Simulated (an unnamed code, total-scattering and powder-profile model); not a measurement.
**Cell from a noisy scan: LiTi**

Simulated profile: kinematic lines, pseudo-Voigt shape with a Gaussian part from the instrument and a Lorentzian part 0.9λ/(D cos θ) + 4ε tan θ from the sample; no absorption or asymmetry.

Set-up: Cu Kα1+Kα2 X-rays, λ = 1.5406 Å (Kα1); 5° to 145° in steps of 0.013°; instrument width H² = U tan²θ + V tan θ + W with U = 0.0261, V = -0.00108, W = 0.0102 deg²; strongest peak 10000 counts, Poisson noise, background 0.5 % of it at low angle. The phase is pure LiTi. The structure is made up (other elements in a known structure type) and was relaxed with DFT (PBE) in that symmetry; it need not be stable. Peaks picked from the smoothed scan:

```
 2θ (°)  height  FWHM (°)
 28.112    99.8     0.379
 40.174   100.0     0.411
 49.746    19.5     0.446
 58.130    12.8     0.479
 65.774    19.4     0.511
 72.985    19.8     0.557
 86.692     5.1     0.651
 93.468     6.5     0.689
100.285     6.2     0.770
107.244     3.4     0.856
114.519     1.6     0.895
122.108     2.8     1.088
130.506     7.7     1.337
```

Picked widths are read at half the prominence, so those of peaks with close neighbours or at the end of the range are artefacts. Each line has a Kα2 partner, which isn't picked apart here.

Q: What cell do the peaks give, and how far can it be trusted?

On cubic axes (1/d² = (h² + k² + l²)/a²) the peaks free of neighbours at other d are 28.112° = 100, 40.174° = 110, 49.746° = 111, 58.130° = 200, 65.774° = 210, 72.985° = 211, 86.692° = 220, 93.468° = 221+300, 100.285° = 310, 107.244° = 311, 114.519° = 222, 122.108° = 320, 130.506° = 321. Least squares on the picked positions gives a = 3.1733 Å, r.m.s. 0.0266° in 2θ. Where Kα1 and Kα2 aren't resolved the maximum lies above the Kα1 position, which biases the cell low.

The simulation used a = 3.1742 Å in Pm-3m, with crystallites of 25 nm; 13 lines above 0.2 % of the strongest lie in the range and 13 maxima were picked. The fitted edges miss the true ones by up to 0.0009 Å.

In the true structure no condition holds for general hkl: the lattice is primitive. The space group sets no further condition on zones or rows. Absences alone leave P23, Pm-3, P432, P-43m and Pm-3m; intensities must choose among them.

Cost of the run (unnamed code, cell relaxation, PBE, LiTi, 2 atoms, k-mesh 9×9×9, cutoff 420 eV): 2 s of wall time on 4 threads of Arm Neoverse V2, shared host.

[Logs are printed without paths, hosts, clocks, repeated set-up lines and the standing remarks that a program may print on its own settings, such as how far it seeks lower states.]

[A formula made up here can match a known compound.]
